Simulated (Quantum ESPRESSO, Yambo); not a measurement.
# A GW chain in Yambo: WSeS (2H monolayer (Janus)), part 2 of 3

Wanted: ground state, empty states, screening and self-energy for WSeS (2H monolayer (Janus)).

Quantum ESPRESSO 7.5 and Yambo 5.3.0; PBE and many-body steps on it, plane waves. Known limits of the many-body steps: not at the basis limit; no spin-orbit coupling.

So far. Step 2 (Ground state): The gap is direct, at (0.333, 0.333, 0.000). Step 3 (Bands along the symmetry lines): The gap is 1.695 eV, as in the run before at this level.

## (4) Empty states on the mesh, 9×9×1 mesh, 306 bands

Level of this step: DFT, PBE, plane waves, norm-conserving pseudopotentials (Quantum ESPRESSO).

The sums over transitions need many empty states on a uniform mesh; this step solves for them.

pw.in reads:

```
&control
  calculation = 'nscf'
  prefix = 'x'
  outdir = 'o'
  pseudo_dir = 'pseudo'
/
&system
  ibrav = 0
  nat = 3
  ntyp = 3
  ecutwfc = 104.0
  nbnd = 306
  force_symmorphic = .true.
/
&electrons
  conv_thr = 1e-9
  electron_maxstep = 80
  diago_full_acc = .true.
  diago_thr_init = 5e-6
/
ATOMIC_SPECIES
  W 183.84 W.upf
  S 32.06 S.upf
  Se 78.971 Se.upf
CELL_PARAMETERS angstrom
  3.2527332703 -0.0000000001 0.0000000000
  -1.6263666351 2.8169496438 0.0000000000
  0.0000000000 0.0000000000 16.0000000000
ATOMIC_POSITIONS crystal
  W 0.3333333333 0.6666666667 0.5036869170
  S 0.6666666667 0.3333333333 0.5997416528
  Se 0.6666666667 0.3333333333 0.3965714302
K_POINTS automatic
  9 9 1 0 0 0
```

Command:

```bash
> OMP_NUM_THREADS=1 mpirun -n 8 pw.x -nk 4 -in pw.in > pw.out
```

The log of the run:

```text
[banner, memory and clock lines left out]
Program PWSCF v.7.5 starts

     Atomic positions and unit cell read from directory:
     o/x.save/

     Message from routine setup:
     using ibrav=0 with symmetry is DISCOURAGED, use correct ibrav instead

     bravais-lattice index     =            0
     lattice parameter (alat)  =       6.1468  a.u.
     unit-cell volume          =     989.3367 (a.u.)^3
     number of atoms/cell      =            3
     number of atomic types    =            3
     number of electrons       =        44.00
     number of Kohn-Sham states=          306
     kinetic-energy cutoff     =     104.0000  Ry
     charge density cutoff     =     416.0000  Ry
     Exchange-correlation= PBE
                           (   1   4   3   4   0   0   0)

     celldm(1)=   6.146775  celldm(2)=   0.000000  celldm(3)=   0.000000
     celldm(4)=   0.000000  celldm(5)=   0.000000  celldm(6)=   0.000000

     crystal axes: (cart. coord. in units of alat)
               a(1) = (   1.000000  -0.000000   0.000000 )
               a(2) = (  -0.500000   0.866025   0.000000 )
               a(3) = (   0.000000   0.000000   4.918940 )

     reciprocal axes: (cart. coord. in units 2 pi/alat)
               b(1) = (  1.000000  0.577350 -0.000000 )
               b(2) = (  0.000000  1.154701 -0.000000 )
               b(3) = ( -0.000000 -0.000000  0.203296 )
     Pseudo is Norm-conserving + core correction, Zval = 14.0
     Generated using ONCVPSP code by D. R. Hamann
     Using radial grid of 1396 points,  8 beta functions with:
     Pseudo is Norm-conserving + core correction, Zval =  6.0
     Generated using ONCVPSP code by D. R. Hamann
     Using radial grid of 1146 points,  6 beta functions with:
     Pseudo is Norm-conserving + core correction, Zval = 24.0
     Generated using ONCVPSP code by D. R. Hamann
     Using radial grid of 1214 points,  6 beta functions with:
     W                14.00   183.84000     W ( 1.00)
     S                 6.00    32.06000     S ( 1.00)
     Se               24.00    78.97100     Se( 1.00)

      6 Sym. Ops. (no inversion) found

   Cartesian axes

     site n.     atom                  positions (alat units)
         1        W      tau(   1) = (  -0.0000000   0.5773503   2.4776058  )
         2        S      tau(   2) = (   0.5000000   0.2886751   2.9500932  )
         3        Se     tau(   3) = (   0.5000000   0.2886751   1.9507111  )

     number of k points=    12
                       cart. coord. in units 2pi/alat
        k(    1) = (   0.0000000   0.0000000   0.0000000), wk =   0.0246914
        k(    2) = (   0.0000000   0.1283001   0.0000000), wk =   0.1481481
        k(    3) = (   0.0000000   0.2566001   0.0000000), wk =   0.1481481
[...]
k(   11) = (   0.2222222   0.5132002   0.0000000), wk =   0.2962963
        k(   12) = (   0.3333333   0.5773503   0.0000000), wk =   0.0493827

     Dense  grid:   141497 G-vectors     FFT dimensions: (  40,  40, 200)

     The potential is recalculated from file :
     o/x.save/charge-density

     Starting wfcs are   27 randomized atomic wfcs +  279 random wfcs

     Band Structure Calculation

     End of band structure calculation

          k = 0.0000 0.0000 0.0000 ( 17583 PWs)   bands (ev):

  -206.3351-145.8337-145.8337-145.7892 -72.5244 -46.0289 -46.0289 -45.9902
   -45.9902 -45.9764 -36.7493 -36.6164 -36.6164 -13.2003 -11.7206  -4.6534
    -1.1561  -1.1561  -0.6767   0.2598   0.2598   1.4630   4.4247   4.4247
     4.6619   4.6619   5.8026   6.6161   6.7174   7.9295   9.6833   9.9978
[...]
[... 27 further rows ...]
[...]
86.3885  87.2343

          k = 0.0000 0.1283 0.0000 ( 17641 PWs)   bands (ev):

  -206.3351-145.8337-145.8337-145.7892 -72.5230 -46.0289 -46.0283 -45.9904
[...]
[... 27 further rows ...]
[...]
87.1392  87.3491

          k = 0.0000 0.2566 0.0000 ( 17663 PWs)   bands (ev):

  -206.3351-145.8337-145.8337-145.7892 -72.5194 -46.0290 -46.0268 -45.9910
[...]
29.5748  29.7646  30.0586  30.1972  30.3336  30.5645  31.2060  31.4125
     [... 27 further rows ...]
    86.1444  86.3620  86.4191  86.8168  86.9991  87.2030  87.6324  87.7670
    88.0993  88.3402

          k = 0.0000 0.3849 0.0000 ( 17727 PWs)   bands (ev):

     [... further k-points ...]

     highest occupied, lowest unoccupied level (ev):     1.5289    3.2240

     XML data file, pseudopotentials, collected wavefunctions
```

Run time: 1.9 min. Hardware: 8 MPI ranks of Arm Neoverse V2, shared host; peak memory 2.3 GiB; 15 min of CPU time.

This step gave:

- gap: 1.695 eV
- k of the valence top: 0.3333, 0.3333, 0
- k of the conduction bottom: 0.3333, 0.3333, 0
- least direct gap: 1.695 eV
- k points computed: 12
- lowest point of the top converged band, above the valence top: 85.7054 eV

On this mesh the gap is 1.695 eV.

## (5) Conversion and set-up

This step: Yambo 5.3.0; conversion and set-up on PBE, plane waves, norm-conserving pseudopotentials.

The states are converted to the many-body program's format and the q mesh is built.

Command:

```bash
> (cd o/x.save; p2y > p2y.log; mv SAVE ../..); yambo > setup.log
```

The log of the run:

```text
 Yambo, version 5.3.0

 [02] CORE Variables Setup
 =========================

  [02.01] Unit cells
  ==================

  Cell kind             :  HCP
  Atoms in the cell     :  W  S  Se
  number of W  atoms    :  1
  number of S  atoms    :  1
  number of Se atoms    :  1

  List of atomic masses
  Mass of W     :  183.8400
  Mass of S     :  32.06000
  Mass of Se    :  78.97100

  List of atomic coordinates    : [cc]
  W1       : -0.24435E-09   3.5488       15.229      order 1
  S1       :   3.07339   1.77442  18.13356  order 2
  Se1       :   3.07339   1.77442  11.99058  order 3

  Alat factors          :   6.14678   5.32326  30.23562 [a.u.]
  Direct lattice volume :  989.3367 [a.u.]
  Direct lattice vectors:  A[ 1 ]  A[ 2 ]  A[ 3 ]
   A[ 1 ]:   1.0000     -0.35499E-10   0.0000      [iru]
    6.1468     -0.18897E-09   0.0000      [cc]
   A[ 2 ]: -0.500000  1.000000  0.000000  [iru]
  -3.073388  5.323263  0.000000  [cc]
   A[ 3 ]:  0.000000  0.000000  1.000000  [iru]
    0.00000   0.00000  30.23562  [cc]

  Recip. lattice volume :  0.250724 [a.u.]
  Recip. lattice vectors:  B[ 1 ]  B[ 2 ]  B[ 3 ]
   B[ 1 ]:  1.000000  0.500000  0.000000  [iku]
   1.022192  0.590163 -0.000000  [cc]
   B[ 2 ]:  0.35499E-10   1.0000       0.0000      [iku]
   0.36287E-10   1.1803      -0.0000      [cc]
   B[ 3 ]:  0.000000  0.000000  1.000000  [iku]
  -0.000000 -0.000000  0.207807  [cc]

  [02.02] Symmetries
  ==================

  Inversion symmetry    : yes
  Spatial inversion     : no
  Inversion index       :   7
  K-space Time-reversal : yes
  Magnetic symmetries   : no
  Time-reversal derived K-space symmetries:   7  12
  Group table correct   : yes
  Symmetries units      :  [cc]

   [S  1]:   1.0000      0.21735E-26   0.0000     -0.85350E-17   1.0000       0.0000       0.0000       0.0000       1.0000
   [S  2]: -0.500000  0.866025  0.000000 -0.866025 -0.500000  0.000000  0.000000  0.000000  1.000000
   [S  3]: -0.500000 -0.866025  0.000000  0.866025 -0.500000  0.000000  0.000000  0.000000  1.000000
   [S  4]:  -1.0000      0.61487E-10   0.0000      0.35499E-10   1.0000       0.0000       0.0000       0.0000       1.0000
   [S  5]:  0.500000  0.866025  0.000000  0.866025 -0.500000  0.000000  0.000000  0.000000  1.000000
   [S  6]:  0.500000 -0.866025  0.000000 -0.866025 -0.500000  0.000000  0.000000  0.000000  1.000000
   [S* 7]:  -1.0000     -0.21735E-26  -0.0000      0.85350E-17  -1.0000      -0.0000      -0.0000      -0.0000      -1.0000
   [S* 8]:  0.500000 -0.866025 -0.000000  0.866025  0.500000 -0.000000 -0.000000 -0.000000 -1.000000
   [S* 9]:  0.500000  0.866025 -0.000000 -0.866025  0.500000 -0.000000 -0.000000 -0.000000 -1.000000
   [S*10]:   1.0000     -0.61487E-10  -0.0000     -0.35499E-10  -1.0000      -0.0000      -0.0000      -0.0000      -1.0000
   [S*11]: -0.500000 -0.866025 -0.000000 -0.866025  0.500000 -0.000000 -0.000000 -0.000000 -1.000000
[...]
WF components:  17641
  K [ 3]         [rlu]: -0.31474E-26  0.22222       0.0000
         WF components:  17663
[...]
K [ 8]         [rlu]:  0.111111  0.333333  0.000000
[...]
K [ 9]         [rlu]:  0.111111  0.444444  0.000000
[...]
K [10]         [rlu]:  0.222222  0.222222  0.000000
[...]
K [11]         [rlu]:  0.222222  0.333333  0.000000
         WF components:  17754
  K [12]         [rlu]:  0.333333  0.333333  0.000000
         WF components:  17778

  [02.05] Energies & Occupations
  ==============================

  [X] === General ===
  [X] Electronic Temperature                        :  0.000000  0.000000 [eV K]
  [X] Bosonic    Temperature                        :  0.000000  0.000000 [eV K]
  [X] Finite Temperature mode                       : no
  [X] El. density                                   :  0.30013E+24 [cm-3]
  [X] Fermi Level                                   :  1.528909 [eV]

  [X] === Gaps and Widths ===
  [X] Conduction Band Min                           :  1.695089 [eV]
  [X] Valence Band Max                              :  0.000000 [eV]
  [X] Filled Bands                                  :  22
  [X] Empty Bands                                   :   23  306
  [X] Direct Gap                                    :  1.695089 [eV]
  [X] Direct Gap localized at k                     :  12
  [X] Indirect Gap                                  :  1.695089 [eV]
  [X] Indirect Gap between kpts                     :  12  12
  [X] Last valence band width                       :  1.114497 [eV]
  [X] 1st conduction band width                     :  1.200695 [eV]

  E @ K [ 1]:  [eV]
  -207.8640 -147.3626 -147.3626 -147.3181  -74.0533  -47.5578  -47.5578  -47.5191
[...]
occ @ K [ 1]
[...]
E @ K [ 2]:  [eV]
[...]
occ @ K [ 2]
[...]
E @ K [ 3]:  [eV]
[...]
occ @ K [ 3]
[...]
E @ K [ 8]:  [eV]
[...]
occ @ K [ 8]
[...]
E @ K [ 9]:  [eV]
[...]
occ @ K [ 9]
[...]
E @ K [10]:  [eV]
[...]
occ @ K [10]
[...]
E @ K [11]:  [eV]
[...]
occ @ K [11]
[...]
E @ K [12]:  [eV]
[...]
occ @ K [12]
[...]
0.000000  0.000000  0.000000  0.000000  0.000000  0.000000  0.000000  0.000000
   0.000000  0.000000  0.000000  0.000000  0.000000  0.000000  0.000000  0.000000

 [03] Transferred momenta grid and indexing
 ==========================================

 IBZ Q-points                                      :  12
 BZ  Q-points                                      :   81

 K/Q-points units:
 rlu = crystal or reduced units; cc = cartesian coordinates; iku = interal k-units

 Q [ 1]         [rlu]:  0.000000  0.000000  0.000000
 Q [ 2]         [rlu]: -0.10950E-17  0.11111       0.0000
 Q [ 3]         [rlu]: -0.21901E-17  0.22222       0.0000
[...]
Q [ 8]         [rlu]:  0.111111  0.333333  0.000000
 Q [ 9]         [rlu]:  0.111111  0.444444  0.000000
 Q [10]         [rlu]:  0.222222  0.222222  0.000000
 Q [11]         [rlu]:  0.222222  0.333333  0.000000
 Q [12]         [rlu]:  0.333333  0.333333  0.000000

  [03.01] X indexes
  =================

   [03.01.01] Sigma indexes
   ========================

 [06] Game Over & Game summary
```

(Continued in part 3 of 3.)

[Paths, hosts, dates, memory and timing lines, banners, echoed tables and standing remarks are left out of the program output.]

[Logs are printed without paths, hosts, clocks, repeated set-up lines and the standing remarks that a program may print on its own settings, such as how far it seeks lower states.]

[Runs of the session that timed out or met a known fault of the program may be left out.]

[Hosts, paths, dates, database ids (printed as entryN), source tags and the programs' standing remarks are cut or masked in the printed files.]
